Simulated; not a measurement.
# 1T-ZnBr2 4 layers, AA: dipole of the cell against applied field, fitted and tested on a withheld row

System: 1T-ZnBr2 4 layers, AA, 8 Br and 4 Zn in the cell. Cell as run: a = 3.744, b = 3.744, c = 39.657 Å, angles 90.0, 90.0, 120.0°, 12 atoms. From the study “4-layer 1T-ZnBr2 (AA) in a perpendicular field”.

Method: plane-wave DFT, PBE-D3(BJ), built-in PAW (set soft_1); response to a field along the normal, atoms held; PAW set soft_1. The program's warnings: xc potential rough in thin density. Semilocal functionals give gaps that are too small, and excitons are not included. Spin-orbit coupling is left out.

Results; the value marked ? is withheld:

```tsv
applied field (V/Å)	dipole of the cell (e·Å)
-0.1	-0.1229
0	0.0000
0.1	?
0.2	0.2459
0.3	0.3689
```

**Question.** Fit the rows given and predict the dipole of the cell at applied field = 0.1 V/Å.

**Law.** In a weak field the induced dipole is proportional to the field, so the points should lie on a straight line whose intercept is the permanent dipole. In symbols, p = c0 + c1 F, with dipole of the cell in e·Å.

**Fit.** Least squares on 4 rows: the means are 0.1 for F and 0.122975 for the value; the sums about the means are Sxx = 0.1 and Sxy = 0.12295. So c1 = Sxy/Sxx = 1.2295 and c0 = 0.122975 − c1 × 0.1 = 2.5000e-5.

```tsv
applied field (V/Å)	computed	fit	computed − fit
-0.1	-0.1229	-0.12293	0.00003
0	0.0000	0.00003	-0.00003
0.2	0.2459	0.24593	-0.00002
0.3	0.3689	0.36888	0.00002
```

The slope, 1.23 e Å²/V, is the response of the cell; times 14.40 eV Å it is a polarisability volume α of 17.7 Å³. Over the cell's area of 12.14 Å², 4πα/A = 18.3 Å, which in a slab model is d (1 − 1/ε).

**Prediction.** At applied field = 0.1 V/Å the law predicts 0.12298 e·Å. The computed value is 0.1229 e·Å, 0.00008 below the prediction (0.1 % of it). The row lies between fitted rows, so this is an interpolation. The miss is 3 times the rms residual of the fit, 0.00003.

Measured cost of this study's runs, whether or not they are used above (PBE-D3(BJ), ZnBr2, 12 atoms, k-mesh 18×18×1, cutoff 420 eV), all on 4 threads of Intel Xeon Platinum 8375C at 2.90GHz (Ice Lake), shared host:

| run | runs | wall time |
| --- | --- | --- |
| SCF, bands and DOS | 1 | 47 s |
| SCF and bands | 4 | 46 to 54 s each |

[Logs are printed without paths, hosts, clocks, repeated set-up lines and the standing remarks that a program may print on its own settings, such as how far it seeks lower states.]

[Hosts, paths, dates, database ids (printed as entryN), source tags and the programs' standing remarks are cut or masked in the printed files.]

[Maps of the electrostatic potential energy from the program leave out the sawtooth potential of an applied field or a dipole correction, so their vacuum need not be flat; planar profiles and work functions include it.]
